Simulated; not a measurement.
# AlAs (model cell, started as CsCl type): a soft mode frozen in, part 2 of 3

Aim: this structure of AlAs (model cell, started as CsCl type) is to be tested for unstable modes, and one is followed downhill.

DFT PBE, scalar-relativistic, plane waves, PAW; PAW set soft_1.

So far, highest frequency on the path or at a solved wavevector (cm⁻¹): step 2 (the dispersion) 187. Also lowest frequency on the path (cm⁻¹): step 2 -159.

The structure was built from a prototype and need not be the compound's stable phase.

## Step 5: Energy along the mode, all amplitudes (two of the runs are shown above)

An imaginary frequency means negative curvature, so the energy should fall and then rise again as anharmonic terms take over.

This step gave:

| Property | Result |
| --- | --- |
| depth at the lowest point sampled | 174.9 meV/atom |
| largest atomic shift at that point | 0.6 Å |

Table of energy from the parent by largest atomic shift:

```tsv
largest atomic shift (Å)	energy from the parent (meV/atom)
0.000	0
0.040	-2.58
0.080	-10.5
0.140	-32.1
0.220	-68.1
0.320	-115
0.450	-162
0.600	-175
```

Displacement at unit largest shift by atom:

```tsv
atom	x (Å)	y (Å)	z (Å)	size
Al1	0.00	0.00	0.00	0.00
Al2	0.00	0.00	0.00	0.00
As3	1.00	0.00	0.00	1.00
As4	-1.00	0.00	0.00	1.00
```

The lowest of the steps tried is the last one, at 0.6 Å, 175 meV/atom below the parent; the bottom of the well need not coincide with a step.

## Step 6: Relaxation from the frozen mode

Starting from the lowest point found, all atoms and the cell are let go, so that strain and other modes of the same symmetry can join in.

The input, input.yaml:

```yaml
crystal:
  lattice:
    - [-3.2886624373, 0.0, 0.0]
    - [0.0, -3.2886624373, -3.2886624373]
    - [0.0, -3.2886624373, 3.2886624373]
  atoms:
    - { symbol: Al, position: [0.0, 0.5, 0.5] }
    - { symbol: Al, position: [0.0, 0.0, 0.0] }
    - { symbol: As, position: [0.3175550056, 1.0, 0.5] }
    - { symbol: As, position: [0.6824449944, 0.5, 0.0] }
kpoints:
  mp_grid: { grid: [12, 10, 10] }
hamiltonian:
  xc: pbe
  pseudopotentials: { kind: paw, paw: { folder: soft_1 } }
scf:
  occupations: { method: methfessel_paxton, width: 0.2 }
output:
  forces: true
  stress: true
  eigenvalues: true
relax:
  adjacent_minimum: "off"
  f_tol: 0.002
  max_steps: 120
  cell: { stress_tol: 0.03 }
```

Run with:

```
dft run input.yaml --threads 4 --pin off --max-ram 10240MiB --backend cpu --events-out ev --progress --plain --runs-dir out
```

Numbers of over 12 decimals in the logs are rounded to 6 here.

The log of the run:

```text
[...]
Crystal: 4 atoms, lattice volume = 71.136 Å³
Basis set: ecut = 420 eV, 1419 PW (Γ), exchange–correlation on 48×64×64 points (8 copies of the dense FFT grid, shifted against one another)
Bands: 22, of which v1, the nominal top of the filled ones, is band 18 counted from 1 (17 counted from 0)
Symmetry: 16 space group operations
[...]
k-points: 147 of 1200
[...]
SCF iter   1: F=—  HF=-10787.561291 eV  |F-HF|=—  |Δ(HF+E_count)|=         —  Δρ=2.81e-2  dr2=5.51e-1  ethr=3.10e-3  ⟨swp⟩=5.3  Hψ=14403  notcnv=0
[...]
SCF iter   7: F=-10787.448814 eV  HF=-10787.448814 eV  |F-HF|=1.35e-9  |Δ(HF+E_count)|=   2.87e-7  S|Δr|=    0.00e0  Δρ=1.17e-5  dr2=5.69e-8  ethr=2.78e-10  ⟨swp⟩=3.3  Hψ=13849  notcnv=0
[...]
SCF 1 converged in 7 iterations: F = -10787.448814 eV  dr2 = 5.69e-8
[...]
relax step   1: F+E_penalty+E_count = -10787.44881388 eV  Δ(F+E_penalty+E_count) = +0.000e0 eV  max|allowed force component| = 1.714e-1 eV/Å  Δτ_max = 0.0000 Å  P = +4.638 GPa  Ω = 71.136 Å³  (7 SCF iters, dr2 threshold 1.00e-7 eV, accepted)
Crystal: 4 atoms, lattice volume = 78.156 Å³
Basis set: ecut = 420 eV, 1515 PW (Γ), exchange–correlation on 48×64×64 points (8 copies of the dense FFT grid, shifted against one another)
[...]
SCF iter   6: F=-10787.490385 eV  HF=-10787.490385 eV  |F-HF|=3.97e-9  |Δ(HF+E_count)|=   1.03e-7  S|Δr|=    0.00e0  Δρ=2.04e-5  dr2=1.63e-7  ethr=1.11e-9  ⟨swp⟩=5.3  Hψ=19063  notcnv=0
SCF 2 converged in 6 iterations: F = -10787.490385 eV  dr2 = 1.63e-7
relax step   2: F+E_penalty+E_count = -10787.49038528 eV  Δ(F+E_penalty+E_count) = -4.157e-2 eV  max|allowed force component| = 1.864e-1 eV/Å  Δτ_max = 0.0762 Å  P = -1.073 GPa  Ω = 78.156 Å³  energy of the carried Pulay correction = -1.144e-3 eV  (6 SCF iters, dr2 threshold 4.00e-7 eV, accepted)
Crystal: 4 atoms, lattice volume = 76.374 Å³
Basis set: ecut = 420 eV, 1491 PW (Γ), exchange–correlation on 48×64×64 points (8 copies of the dense FFT grid, shifted against one another)
[...]
SCF iter   5: F=-10787.509005 eV  HF=-10787.509005 eV  |F-HF|=6.44e-8  |Δ(HF+E_count)|=   4.06e-7  S|Δr|=    0.00e0  Δρ=1.37e-5  dr2=1.90e-7  ethr=1.11e-9  ⟨swp⟩=6.8  Hψ=17651  notcnv=0
SCF 3 converged in 5 iterations: F = -10787.509005 eV  dr2 = 1.90e-7
relax step   3: F+E_penalty+E_count = -10787.50900459 eV  Δ(F+E_penalty+E_count) = -1.862e-2 eV  max|allowed force component| = 1.404e-1 eV/Å  Δτ_max = 0.0325 Å  P = +0.039 GPa  Ω = 76.374 Å³  energy of the carried Pulay correction = -8.636e-4 eV  (5 SCF iters, dr2 threshold 4.00e-7 eV, accepted)
[... from here on, the SCF cycles and remarks between the steps are left out ...]
relax step   4: F+E_penalty+E_count = -10787.53668312 eV  Δ(F+E_penalty+E_count) = -2.768e-2 eV  max|allowed force component| = 8.332e-2 eV/Å  Δτ_max = 0.0238 Å  P = +0.269 GPa  Ω = 76.238 Å³  energy of the carried Pulay correction = -8.420e-4 eV  (6 SCF iters, dr2 threshold 4.00e-7 eV, accepted)
relax step   5: F+E_penalty+E_count = -10787.62605515 eV  Δ(F+E_penalty+E_count) = -8.937e-2 eV  max|allowed force component| = 9.861e-2 eV/Å  Δτ_max = 0.0579 Å  P = +0.595 GPa  Ω = 75.945 Å³  energy of the carried Pulay correction = -7.952e-4 eV  (6 SCF iters, dr2 threshold 4.00e-7 eV, accepted)
relax step   6: F+E_penalty+E_count = -10787.73278106 eV  Δ(F+E_penalty+E_count) = -1.067e-1 eV  max|allowed force component| = 3.412e-3 eV/Å  Δτ_max = 0.0011 Å  P = +0.758 GPa  Ω = 76.649 Å³  energy of the carried Pulay correction = -9.072e-4 eV  (6 SCF iters, dr2 threshold 4.00e-7 eV, accepted)
relax step   7: F+E_penalty+E_count = -10787.82719964 eV  Δ(F+E_penalty+E_count) = -9.442e-2 eV  max|allowed force component| = 7.681e-2 eV/Å  Δτ_max = 0.0095 Å  P = +0.857 GPa  Ω = 76.870 Å³  energy of the carried Pulay correction = -9.423e-4 eV  (6 SCF iters, dr2 threshold 4.00e-7 eV, accepted)
relax step   8: F+E_penalty+E_count = -10787.90244825 eV  Δ(F+E_penalty+E_count) = -7.525e-2 eV  max|allowed force component| = 1.209e-1 eV/Å  Δτ_max = 0.0250 Å  P = +1.001 GPa  Ω = 76.581 Å³  energy of the carried Pulay correction = -8.966e-4 eV  (6 SCF iters, dr2 threshold 4.00e-7 eV, accepted)
relax step   9: F+E_penalty+E_count = -10787.92795046 eV  Δ(F+E_penalty+E_count) = -2.550e-2 eV  max|allowed force component| = 3.765e-2 eV/Å  Δτ_max = 0.0275 Å  P = +0.201 GPa  Ω = 78.206 Å³  energy of the carried Pulay correction = -1.151e-3 eV  (6 SCF iters, dr2 threshold 4.00e-7 eV, accepted)
relax step  10: F+E_penalty+E_count = -10787.92851670 eV  Δ(F+E_penalty+E_count) = -5.662e-4 eV  max|allowed force component| = 1.321e-2 eV/Å  Δτ_max = 0.0088 Å  P = +0.025 GPa  Ω = 78.626 Å³  energy of the carried Pulay correction = -1.216e-3 eV  (5 SCF iters, dr2 threshold 1.69e-7 eV, accepted)
relax step  11: F+E_penalty+E_count = -10787.92854246 eV  Δ(F+E_penalty+E_count) = -2.576e-5 eV  max|allowed force component| = 2.137e-3 eV/Å  Δτ_max = 0.0015 Å  P = -0.014 GPa  Ω = 78.618 Å³  energy of the carried Pulay correction = -1.215e-3 eV  (5 SCF iters, dr2 threshold 1.09e-8 eV, accepted)
relax step  12: F+E_penalty+E_count = -10787.92854461 eV  Δ(F+E_penalty+E_count) = -2.158e-6 eV  max|allowed force component| = 1.407e-5 eV/Å  Δτ_max = 0.0002 Å  P = +0.000 GPa  Ω = 78.609 Å³  energy of the carried Pulay correction = -1.214e-3 eV  (5 SCF iters, dr2 threshold 2.85e-10 eV, accepted)
relax step  13: F+E_penalty+E_count = -10788.01857625 eV  Δ(F+E_penalty+E_count) = -9.003e-2 eV  max|allowed force component| = 4.690e-3 eV/Å  Δτ_max = 0.0000 Å  P = +1.208 GPa  Ω = 78.609 Å³  stress off target by 3.31e0 GPa  SCF on the basis re-selected at this cell (its energy is not comparable with the rows above)  (8 SCF iters)
relax step  14: F+E_penalty+E_count = -10788.07199781 eV  Δ(F+E_penalty+E_count) = -5.342e-2 eV  max|allowed force component| = 7.676e-3 eV/Å  Δτ_max = 0.0207 Å  P = +0.861 GPa  Ω = 80.286 Å³  energy of the carried Pulay correction = -3.190e-4 eV  (6 SCF iters, dr2 threshold 4.00e-7 eV, accepted)
relax step  15: F+E_penalty+E_count = -10788.11482626 eV  Δ(F+E_penalty+E_count) = -4.283e-2 eV  max|allowed force component| = 1.615e-2 eV/Å  Δτ_max = 0.0204 Å  P = +0.598 GPa  Ω = 81.894 Å³  energy of the carried Pulay correction = -6.818e-4 eV  (6 SCF iters, dr2 threshold 4.00e-7 eV, accepted)
[...]
relax step  27: F+E_penalty+E_count = -10788.35917184 eV  Δ(F+E_penalty+E_count) = -9.008e-3 eV  max|allowed force component| = 3.104e-3 eV/Å  Δτ_max = 0.0203 Å  P = +0.249 GPa  Ω = 97.286 Å³  energy of the carried Pulay correction = -1.688e-3 eV  (6 SCF iters, dr2 threshold 4.00e-7 eV, accepted)
relax step  28: F+E_penalty+E_count = -10788.36321043 eV  Δ(F+E_penalty+E_count) = -4.039e-3 eV  max|allowed force component| = 7.238e-3 eV/Å  Δτ_max = 0.0182 Å  P = -0.012 GPa  Ω = 99.582 Å³  energy of the carried Pulay correction = -2.403e-3 eV  (6 SCF iters, dr2 threshold 4.00e-7 eV, accepted)
relax step  29: F+E_penalty+E_count = -10788.36347189 eV  Δ(F+E_penalty+E_count) = -2.615e-4 eV  max|allowed force component| = 5.238e-4 eV/Å  Δτ_max = 0.0092 Å  P = +0.080 GPa  Ω = 100.492 Å³  energy of the carried Pulay correction = -2.683e-3 eV  (6 SCF iters, dr2 threshold 8.25e-8 eV, accepted)
relax step  30: F+E_penalty+E_count = -10788.36242140 eV  Δ(F+E_penalty+E_count) = +1.050e-3 eV  max|allowed force component| = 9.737e-2 eV/Å  Δτ_max = 0.0062 Å  P = -0.392 GPa  Ω = 100.670 Å³  energy of the carried Pulay correction = -2.736e-3 eV  (6 SCF iters, dr2 threshold 4.52e-8 eV, rejected (line search))
relax step  31: F+E_penalty+E_count = -10788.36354797 eV  Δ(F+E_penalty+E_count) = -7.609e-5 eV  max|allowed force component| = 2.365e-3 eV/Å  Δτ_max = 0.0001 Å  P = -0.015 GPa  Ω = 100.628 Å³  energy of the carried Pulay correction = -2.724e-3 eV  (8 SCF iters, accepted)
relax step  32: F+E_penalty+E_count = -10788.36360289 eV  Δ(F+E_penalty+E_count) = -5.491e-5 eV  max|allowed force component| = 2.464e-3 eV/Å  Δτ_max = 0.0013 Å  P = -0.011 GPa  Ω = 100.488 Å³  energy of the carried Pulay correction = -2.681e-3 eV  (6 SCF iters, dr2 threshold 3.50e-10 eV, accepted)
relax step  33: F+E_penalty+E_count = -10788.36361781 eV  Δ(F+E_penalty+E_count) = -1.492e-5 eV  max|allowed force component| = 2.376e-5 eV/Å  Δτ_max = 0.0002 Å  P = +0.000 GPa  Ω = 100.444 Å³  energy of the carried Pulay correction = -2.668e-3 eV  (5 SCF iters, dr2 threshold 3.79e-10 eV, accepted)
relax step  34: F+E_penalty+E_count = -10788.37321923 eV  Δ(F+E_penalty+E_count) = -9.601e-3 eV  max|allowed force component| = 2.780e-3 eV/Å  Δτ_max = 0.0000 Å  P = +0.103 GPa  Ω = 100.444 Å³  stress off target by 3.05e-1 GPa  SCF on the basis re-selected at this cell (its energy is not comparable with the rows above)  (7 SCF iters)
relax step  35: F+E_penalty+E_count = -10788.37648151 eV  Δ(F+E_penalty+E_count) = -3.262e-3 eV  max|allowed force component| = 4.086e-3 eV/Å  Δτ_max = 0.0177 Å  P = +0.098 GPa  Ω = 102.561 Å³  energy of the carried Pulay correction = -2.969e-4 eV  (5 SCF iters, dr2 threshold 2.33e-7 eV, accepted)
relax step  36: F+E_penalty+E_count = -10788.37813835 eV  Δ(F+E_penalty+E_count) = -1.657e-3 eV  max|allowed force component| = 1.394e-2 eV/Å  Δτ_max = 0.0199 Å  P = +0.085 GPa  Ω = 105.079 Å³  energy of the carried Pulay correction = -7.306e-4 eV  (6 SCF iters, dr2 threshold 1.09e-7 eV, accepted)
relax step  37: F+E_penalty+E_count = -10788.37829519 eV  Δ(F+E_penalty+E_count) = -1.568e-4 eV  max|allowed force component| = 6.309e-3 eV/Å  Δτ_max = 0.0119 Å  P = +0.033 GPa  Ω = 106.750 Å³  energy of the carried Pulay correction = -1.075e-3 eV  (7 SCF iters, dr2 threshold 5.02e-8 eV, accepted)
relax step  38: F+E_penalty+E_count = -10788.37822468 eV  Δ(F+E_penalty+E_count) = +7.050e-5 eV  max|allowed force component| = 5.641e-8 eV/Å  Δτ_max = 0.0028 Å  P = +0.000 GPa  Ω = 107.193 Å³  energy of the carried Pulay correction = -1.174e-3 eV  (6 SCF iters, dr2 threshold 5.17e-9 eV, accepted)
relax step  39: F+E_penalty+E_count = -10788.37821350 eV  Δ(F+E_penalty+E_count) = +1.119e-5 eV  max|allowed force component| = 5.225e-5 eV/Å  Δτ_max = 0.0004 Å  P = +0.000 GPa  Ω = 107.243 Å³  energy of the carried Pulay correction = -1.186e-3 eV  (7 SCF iters, accepted)
relax step  40: F+E_penalty+E_count = -10788.37994381 eV  Δ(F+E_penalty+E_count) = -1.730e-3 eV  max|allowed force component| = 1.611e-4 eV/Å  Δτ_max = 0.0000 Å  P = +0.005 GPa  Ω = 107.243 Å³  stress off target by 3.47e-2 GPa  SCF on the basis re-selected at this cell (its energy is not comparable with the rows above)  (6 SCF iters)
relax step  41: F+E_penalty+E_count = -10788.37997513 eV  Δ(F+E_penalty+E_count) = -3.132e-5 eV  max|allowed force component| = 2.451e-3 eV/Å  Δτ_max = 0.0077 Å  P = +0.004 GPa  Ω = 108.296 Å³  energy of the carried Pulay correction = -1.287e-4 eV  (6 SCF iters, dr2 threshold 3.02e-9 eV, accepted)
relax step  42: F+E_penalty+E_count = -10788.37993112 eV  Δ(F+E_penalty+E_count) = +4.401e-5 eV  max|allowed force component| = 5.985e-4 eV/Å  Δτ_max = 0.0038 Å  P = +0.006 GPa  Ω = 108.835 Å³  energy of the carried Pulay correction = -1.994e-4 eV  (7 SCF iters, dr2 threshold 3.76e-10 eV, accepted)
relax step  43: F+E_penalty+E_count = -10788.37991352 eV  Δ(F+E_penalty+E_count) = +1.760e-5 eV  max|allowed force component| = 8.741e-4 eV/Å  Δτ_max = 0.0009 Å  P = -0.001 GPa  Ω = 108.973 Å³  energy of the carried Pulay correction = -2.179e-4 eV  (7 SCF iters, accepted)
[...]
SCF iter   5: F=-10788.380144 eV  HF=-10788.380144 eV  |F-HF|=7.28e-12  |Δ(HF+E_count)|=  6.02e-10  S|Δr|=    0.00e0  Δρ=6.50e-8  dr2=8.66e-12  ethr=1.00e-12  ⟨swp⟩=6.4  Hψ=15262  notcnv=0
SCF 44 converged in 5 iterations: F = -10788.380144 eV  dr2 = 8.66e-12
relax step  44: F+E_penalty+E_count = -10788.38014445 eV  Δ(F+E_penalty+E_count) = -2.309e-4 eV  max|allowed force component| = 9.024e-4 eV/Å  Δτ_max = 0.0000 Å  P = -0.002 GPa  Ω = 108.973 Å³  stress off target by 6.16e-3 GPa  SCF on the basis re-selected at this cell (its energy is not comparable with the rows above)  (5 SCF iters)
[...]
SCF converged after 5 iterations
[...]
Free energy (F): -10788.380144 eV
[...]
Internal energy: -10788.380515 eV  (E = F + TS)
E sigma→0 (E₀):  -10788.380237 eV
Entropy (-TS):   0.000370 eV (0.093 meV/atom)
Fermi energy:    4.552087 eV
Step filling:    the computed levels leave a gap of 0.7212 eV = 3.6 smearing widths at the electron count; against every level under it full and every level over it empty, smearing changes F+E_penalty+E_count by +0.046 meV and its σ→0 estimate by -0.046 meV
[...]
--- Forces (eV/Å), atoms counted from 1 ---
  atom   1  Al    -0.00000000     0.00000000     0.00000000
  atom   2  Al     0.00000000    -0.00000000    -0.00000000
  atom   3  As    -0.00090239     0.00000000    -0.00000000
  atom   4  As     0.00090239    -0.00000000     0.00000000
  max |Σ_I F_I| component: 1.41e-17 eV/Å
--- Stress (GPa, compression-positive) ---
        0.006156      -0.000000      -0.000000
       -0.000000      -0.005812       0.000000
       -0.000000       0.000000      -0.005812
  P = ⅓ Tr σ = -0.0018 GPa (-0.018 kbar)
--- Band table (eV; the first three rows and the last of 147) ---
  k-point 0: bands = [... 14 lower, 1.7190, 3.7647, 4.1462, 4.1462, 4.8673, 5.6818, 6.7001, 8.1981]
  k-point 1: bands = [... 14 lower, 1.7860, 3.6473, 3.8566, 4.1351, 5.2359, 6.0123, 7.0451, 8.5273]
  k-point 2: bands = [... 14 lower, 1.9836, 2.8324, 3.8165, 4.0770, 5.4807, 7.4075, 7.4263, 8.8700]
  k-point 146: bands = [... 14 lower, 1.6287, 1.6287, 1.6426, 1.6426, 6.9940, 6.9940, 8.1282, 8.1282]
--- Relaxed structure (39 steps of the walk, 37 accepted, 5 SCFs on fresh bases) ---
  F+E_penalty+E_count = -10788.38014445 eV   max|allowed force component| = 9.024e-4 eV/Å   (the final SCF, on the basis selected at the relaxed cell)
  cell:  # Å, volume = 108.9726 Å³
    - [-6.710979, 0, 0]
    - [0, -2.849383, -2.849383]
    - [0, -2.849383, 2.849383]
  atoms:
    - { symbol: Al, position: [-9.560684199590117e-19, 0.5, 0.5] }
    - { symbol: Al, position: [-9.560684199590117e-19, 0, 0] }
    - { symbol: As, position: [0.231768, 1.0, 0.5] }
    - { symbol: As, position: [0.768232, 0.5, 0.0] }
```

It took 2.2 min on 4 threads of Intel Xeon Platinum 8488C (Sapphire Rapids), shared host; peak memory 0.66 GiB.

The steps of the relaxation (22 of 44):

```tsv
step	energy less that of the first step (eV)	largest force component (eV/Å)	pressure (GPa)	volume (Å³)
1	0.0000	0.1714	4.64	71.14
3	-0.0602	0.1404	0.04	76.37
5	-0.1772	0.0986	0.59	75.95
7	-0.3784	0.0768	0.86	76.87
9	-0.4791	0.0376	0.20	78.21
11	-0.4797	0.0021	-0.01	78.62
13*	-0.5698	0.0047	1.21	78.61
15	-0.6660	0.0161	0.60	81.89
17	-0.7392	0.0123	0.56	84.79
19	-0.7828	0.1099	-0.37	88.46
21	-0.7884	0.0308	-0.08	89.02
24	-0.8634	0.0016	0.51	90.88
26	-0.9014	0.0049	0.32	95.09
28	-0.9144	0.0072	-0.01	99.58
30	-0.9136	0.0974	-0.39	100.67
32	-0.9148	0.0025	-0.01	100.49
34*	-0.9244	0.0028	0.10	100.44
36	-0.9293	0.0139	0.09	105.08
38	-0.9294	0.0000	0.00	107.19
40*	-0.9311	0.0002	0.01	107.24
42	-0.9311	0.0006	0.01	108.83
44*	-0.9313	0.0009	0.00	108.97
```

Relaxation steps marked * repeat the geometry before them on a plane-wave basis chosen anew for their cell, so energy and pressure can jump there. Other such steps can lie between the rows shown. Relaxation steps 20, 30 were tried and not accepted.

The run keeps the 16 symmetry operations that it works with, so distortions that break them were not tested.

```tsv
cell as run	before	after	change
a (Å)	3.289	6.711	+104.1 %
b (Å)	4.651	4.030	-13.4 %
c (Å)	4.651	4.030	-13.4 %
volume (Å³/atom)	17.78	27.24	+53.2 %
```

The atoms that moved most (Å, as changes of fractional coordinates times the final cell):

```tsv
atom	dx	dy	dz	length
As4	-0.576	0.000	0.000	0.576
As3	0.576	0.000	0.000	0.576
```

Numbers from this step:

| Quantity | Value |
| --- | --- |
| pressure | -0.001823 GPa |
| volume per atom | 27.24 Å³ |
| gap on the k-mesh | 0.7212 eV |

The distorted start has space group P4/nmm; the relaxation ends in P4/nmm.

## Step 7: The new phase in its own primitive cell

The relaxed structure is symmetrised, reduced to its primitive cell and relaxed tightly, as its phonons need.

input.yaml, the sections that differ from step 6:

```yaml
crystal:
  lattice:
    - [4.029636022, 0.0, 0.0]
    - [0.0, 4.029636022, 0.0]
    - [0.0, 0.0, 6.710978729]
  atoms:
    - { symbol: Al, position: [0.5, 0.5, 0.0] }
    - { symbol: Al, position: [0.0, 0.0, 0.0] }
    - { symbol: As, position: [0.0, 0.5, 0.2317682407] }
    - { symbol: As, position: [0.5, 0.0, 0.7682317593] }
kpoints:
  mp_grid: { grid: [6, 6, 4] }
scf:
  occupations: { method: fixed }
relax:
  adjacent_minimum: "off"
  f_tol: 0.001
  max_steps: 60
  cell: { stress_tol: 0.01 }
# hamiltonian, output: as in step 6
```

The log of the run:

```text
[...]
Crystal: 4 atoms, lattice volume = 108.973 Å³
Basis set: ecut = 420 eV, 2119 PW (Γ), exchange–correlation on 54×54×90 points (8 copies of the dense FFT grid, shifted against one another)
Bands: 22, of which v1, the nominal top of the filled ones, is band 18 counted from 1 (17 counted from 0)
Symmetry: 16 space group operations
[...]
k-points: 30 of 144
[...]
--- Relaxed structure (6 steps of the walk, 6 accepted, 1 SCFs on fresh bases) ---
[...]
cell:  # Å, volume = 108.9163 Å³
    - [4.033123, 0, 0.0]
    - [0, 4.033123, 0.0]
    - [0.0, 0.0, 6.695919]
  atoms:
    - { symbol: Al, position: [0.5, 0.5, 0] }
    - { symbol: Al, position: [0, 0, 0] }
    - { symbol: As, position: [0, 0.5, 0.231706] }
    - { symbol: As, position: [0.5, 0, 0.768294] }
[key lines of the parts left out:]
SCF converged after 5 iterations
Free energy (F): -10788.371037 eV
Fermi energy:    4.147000 eV
P = ⅓ Tr σ = 0.0034 GPa (0.034 kbar)
```

Elapsed: 6.9 s, on 4 threads; peak memory 0.5 GiB; 25 s of CPU time.

The steps of the relaxation:

```tsv
step	energy less that of the first step (eV)	largest force component (eV/Å)	pressure (GPa)	volume (Å³)
1	0.0000	0.0235	-0.01	108.97
2	-0.0001	0.0088	-0.01	109.26
3	-0.0001	0.0002	0.00	109.14
4	-0.0001	0.0001	0.00	109.13
5	-0.0001	0.0006	0.01	108.96
6	-0.0001	0.0004	0.00	108.92
7*	-0.0001	0.0004	0.00	108.92
```

Relaxation steps marked * repeat the geometry before them on a plane-wave basis chosen anew for their cell, so energy and pressure can jump there.

The run keeps the 16 symmetry operations that it works with, so distortions that break them were not tested.

```tsv
conventional cell, symmetrised	before	after	change
a (Å)	4.030	4.033	+0.1 %
b (Å)	4.030	4.033	+0.1 %
c (Å)	6.711	6.696	-0.2 %
volume (Å³/atom)	27.24	27.23	-0.1 %
```

Final coordinates:

```xyz
4
Lattice="4.0331 0.0000 0.0000 0.0000 4.0331 0.0000 0.0000 0.0000 6.6959" Properties=species:S:1:pos:R:3 pbc="T T T"
Al    2.0166    2.0166    0.0000
Al    0.0000    0.0000    0.0000
As    0.0000    2.0166    1.5515
As    2.0166    0.0000    5.1444
```

This step gave:

| Item | Value |
| --- | --- |
| pressure | 0.003425 GPa |
| gap on the k-mesh | 0.7092 eV |
| volume per atom | 27.23 Å³ |
| direct gap on mesh | 0.7092 eV |

The largest force component left is 0.37 meV/Å and the pressure is 0.003 GPa, within the tolerances set. The cell now holds 27.23 Å³/atom.

(Continued in part 3 of 3.)

[Logs are printed without paths, hosts, clocks, repeated set-up lines and the standing remarks that a program may print on its own settings, such as how far it seeks lower states.]

[Hosts, paths, dates, database ids (printed as entryN), source tags and the programs' standing remarks are cut or masked in the printed files.]
